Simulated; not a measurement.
# One crystal, many levels of theory: MoS2/WS2 (heterobilayer), part 2 of 2

Aim: the gap of MoS2/WS2 (heterobilayer) at several levels of theory on one structure, with the time that each takes.

Density functionals, hybrids and G0W0, plane waves, PAW. Known limits of the many-body steps: finite bands, screening cutoff and k mesh; no spin-orbit coupling in G0W0.

So far. Step 4 (HSE06 on the 9×9×1 mesh): Over mesh and listed points the gap is 1.661 eV, from k = Γ to k = (0.333, 0.333, 0.000). The least direct gap found is 2.266 eV, at k = (0.333, 0.333, 0.000). HSE06 against PBEsol: 1.661 − 1.106 = +0.555 eV. Mesh, set of files and cutoff are the same, but the conduction bottom lies at another k point, so this need not be the shift of one pair of states.

In doubt: masses and optical values from hybrid runs of this build are listed as unsure (step 6), which bears on the screening that GW takes from such a start.

## 6. G0W0@HSE06, 9×9×1 mesh, 311 empty bands, screening to 54 eV

This step: G0W0 on HSE06, plane waves, PAW.

File input.yaml:

```yaml
crystal:
  lattice:
    - [3.1189453554, 0.0, 0.0]
    - [-1.5594726777, 2.7010859108, 0.0]
    - [0.0, 0.0, 41.1]
  atoms:
    - { symbol: Mo, position: [0.3333333333, 0.6666666667, 0.4289280435] }
    - { symbol: S, position: [0.6666666667, 0.3333333333, 0.4668420277] }
    - { symbol: S, position: [0.6666666667, 0.3333333333, 0.3908931614] }
    - { symbol: W, position: [0.6666666667, 0.3333333333, 0.5708338838] }
    - { symbol: S, position: [0.0, 0.0, 0.6091068386] }
    - { symbol: S, position: [0.0, 0.0, 0.5325908099] }
  periodic: [true, true, false]
kpoints:
  mp_grid: { grid: [9, 9, 1] }
hamiltonian:
  xc: hse06
scf:
  occupations: { method: fixed }
gw:
  n_empty_bands: 311
  ecut_chi: 54
  qp_bands: [v2, c2]
  qp_kpoints: band_edges
  screening: { model: contour_deformation }
```

On the command line:

```sh
$ dft run input.yaml --threads 3 --pin off --max-ram 92160MiB --backend cuda --events-out ev --progress --plain --runs-dir out --devices 1 --max-vram 13GiB  # rebuilt from the run's record
```

Numbers of over 12 decimals in the logs are rounded to 6 here.

Output:

```text
GPUs: using 1 of 1 available (devices: 1).
[...]
GPU FFT provider: cuFFT
GPU libraries: cuBLAS 13.8.2, cuFFT 12.4.0, cuSOLVER 12.3.4
Crystal: 6 atoms, lattice volume = 346.249 Å³
Basis set: ecut = 420 eV, 6713 PW (Γ)
Bands: 32, of which v1, the nominal top of the filled ones, is band 26 counted from 1 (25 counted from 0)
Symmetry: 6 space group operations
[...]
k-points: 12 of 81 (time reversal used)
[...]
1    27     -2.8766   -13.3479    -3.5275   -17.4666  0.7661    -2.2790    -2.2854  root
     1    28     -2.7895   -13.5372    -3.7229   -17.8918  0.7722    -2.1511    -2.1579  root
[...]
11    25     -6.2411   -19.1865     0.6540   -18.9600  0.7682    -5.8153    -5.8136  root
    11    26     -6.1566   -18.7502     0.7128   -18.2980  0.7823    -5.8967    -5.8960  root
    11    27     -3.8905   -16.0930    -3.2674   -20.1358  0.7655    -3.1063    -3.1151  root
    11    28     -3.5682   -15.7405    -3.2309   -19.6159  0.7826    -2.9182    -2.9237  root
[key lines of the parts left out:]
Free energy (F): -18959.147680 eV
Fermi energy:    -5.551101 eV
```

It took 87 s on 1 × NVIDIA H100 80GB HBM3 (shared by 6 runs) with 3 threads of AMD EPYC 7R13 (Zen 3), shared host; peak memory 2.8 GiB.

This step gave:

| Property | Result |
| --- | --- |
| bands summed | 337 |
| plane waves in the screening matrix | 283 |
| G0W0 gap over the corrected points | 2.008 eV |
| k of the valence top | 0, 0, 0 |
| k of the conduction bottom | 0.1111, 0.2222, 0 |
| starting gap on the mesh | 1.661 eV |
| Z at the valence top | 0.7785 |
| Z at the conduction bottom | 0.7778 |
| least direct G0W0 gap over the corrected points | 2.698 eV |

Over 9 of 12 irreducible mesh points the G0W0 gap is 2.008 eV, from k = Γ to k = (0.111, 0.222, 0.000). The HSE06 gap of this run on the mesh is 1.661 eV. Other states bound it: the two that bound the G0W0 gap lie 1.790 eV apart in HSE06, so state for state the correction is 2.008 − 1.790 = +0.218 eV, while gap against gap it is 2.008 − 1.661 = +0.347 eV. G0W0@HSE06 against G0W0@PBEsol with 697 bands: 2.008 − 1.803 = +0.205 eV. The runs also differ in empty bands (671 and 311) and screening cutoff (eV) (90.0 and 54), so how much of this comes from the start alone is not known.

## 7. All levels together

Each gap is the least one over the points named; times are wall times on shared hosts, not benchmarks. A G0W0 time includes the run's own self-consistent start. Runs with listed points see these and the mesh alone, so an edge that moves elsewhere is missed. Rows marked * are further runs, not shown as steps, whose inputs differ from the G0W0 step on the same start in the columns given; solver thresholds can differ too.

```tsv
level	mesh	files, cutoff	bands summed, screening	points	gap (eV)	valence top	conduction bottom	least direct gap (eV)	time
PBEsol	9×9×1	soft_2 PAW, 420 eV	-	mesh and path	1.106	Γ	(0.167, 0.167, 0.000)	1.815	6.6 s
PBEsol+SOC	9×9×1	soft_2 PAW, 420 eV	-	mesh and listed points	1.029	Γ	(0.167, 0.167, 0.000)	1.601	4.7 s
HSE06	9×9×1	soft_2 PAW, 420 eV	-	mesh and listed points	1.661	Γ	(0.333, 0.333, 0.000)	2.266	36 s
G0W0@PBEsol*	9×9×1	soft_2 PAW, 420 eV	303, 50 eV	10 of 12 irreducible mesh points	1.743	Γ	(0.111, 0.222, 0.000)	2.499	32 s
G0W0@PBEsol	9×9×1	soft_2 PAW, 420 eV	697, 90 eV	10 of 12 irreducible mesh points	1.803	Γ	(0.111, 0.222, 0.000)	2.485	80 s
G0W0@HSE06	9×9×1	soft_2 PAW, 420 eV	337, 54 eV	9 of 12 irreducible mesh points	2.008	Γ	(0.111, 0.222, 0.000)	2.698	87 s
```

## 8. Summary of results

```yaml
pbesol_over_mesh_and_path: 1.106 eV
pbesol_soc_over_mesh_and_listed_points: 1.029 eV
hse06_over_mesh_and_listed_points: 1.661 eV
g0w0_pbesol_697_bands_9x9x1_over_10_of_12_irreducible_mesh_points: 1.803 eV
g0w0_hse06_over_9_of_12_irreducible_mesh_points: 2.008 eV
known_limits: finite bands, screening cutoff and k mesh; no spin-orbit coupling in G0W0
```

**Reading.** The rows run from 1.029 eV (PBEsol+SOC) to 2.008 eV (G0W0@HSE06). They differ in bands and screening cutoff of G0W0 and the points over which the gap was sought as well as in level, so only pairs that share these are like for like. PBEsol+SOC against PBEsol: 1.029 − 1.106 = −0.077 eV, with the same mesh, set of files (read in its fully relativistic form for the spin-orbit run) and cutoff, and both edges at the same k points. The spin-orbit run sees mesh and listed points alone, so its gap is an upper bound: the coupling can move an edge off these points, the more so as this crystal has no centre of inversion, and the change over the zone, its sign included where it is small, is not known. G0W0@PBEsol (697 bands, 9×9×1) moves the gap of its own start on the mesh by 1.803 − 1.182 = +0.621 eV, with other states at the edges (they lie 1.185 eV apart at the start). Over mesh and path, PBEsol puts the conduction bottom at k = (0.167, 0.167, 0.000), where no G0W0 correction was computed. The G0W0 gap over the whole zone is therefore not known from this run; at its settings it can only be equal to or under the 1.803 eV found, and no correction is carried over from another point. For the start itself the gap is 1.106 eV over mesh and path and 1.182 eV on the mesh of the G0W0 run. G0W0@HSE06 moves the gap of its own start on the mesh by 2.008 − 1.661 = +0.347 eV, with other states at the edges (they lie 1.790 eV apart at the start). Both edges that HSE06 shows over mesh and listed points lie at k points where levels were corrected. G0W0 has the conduction bottom at another k point than that. Levels at other points were not corrected, so a lower G0W0 gap elsewhere in the zone is not ruled out. What spin-orbit coupling does to the G0W0 levels was not computed, so no sum with the G0W0 gap is formed. For G0W0@PBEsol: from 303 bands and 50 eV to 697 bands and 90 eV the gap moves by 1.803 − 1.743 = +0.060 eV; bands and screening cutoff rise together, so their parts are not told apart. Two runs can't test a law of convergence, so the limit is not known. The other G0W0 rows are shown at one basis each (337 bands), so their distance from the limit is not known here. The G0W0 runs are scalar-relativistic. No pair of G0W0 runs that differ in the mesh alone is shown (9×9×1 is a supercell whose nearest images lie 28 Å apart), so the error from the mesh is not known here. G0W0 is shown with one set of atomic data (soft_2 PAW), so the error from the files is not known here.

[Paths, hosts, dates, memory and timing lines, banners, echoed tables and standing remarks are left out of the program output.]

[Logs are printed without paths, hosts, clocks, repeated set-up lines and the standing remarks that a program may print on its own settings, such as how far it seeks lower states.]

[Runs of the session that timed out or met a known fault of the program may be left out.]

[Cells called generated may have been cut or substituted from an entry of the Crystallography Open Database or the Materials Project.]

[Hosts, paths, dates, database ids (printed as entryN), source tags and the programs' standing remarks are cut or masked in the printed files.]
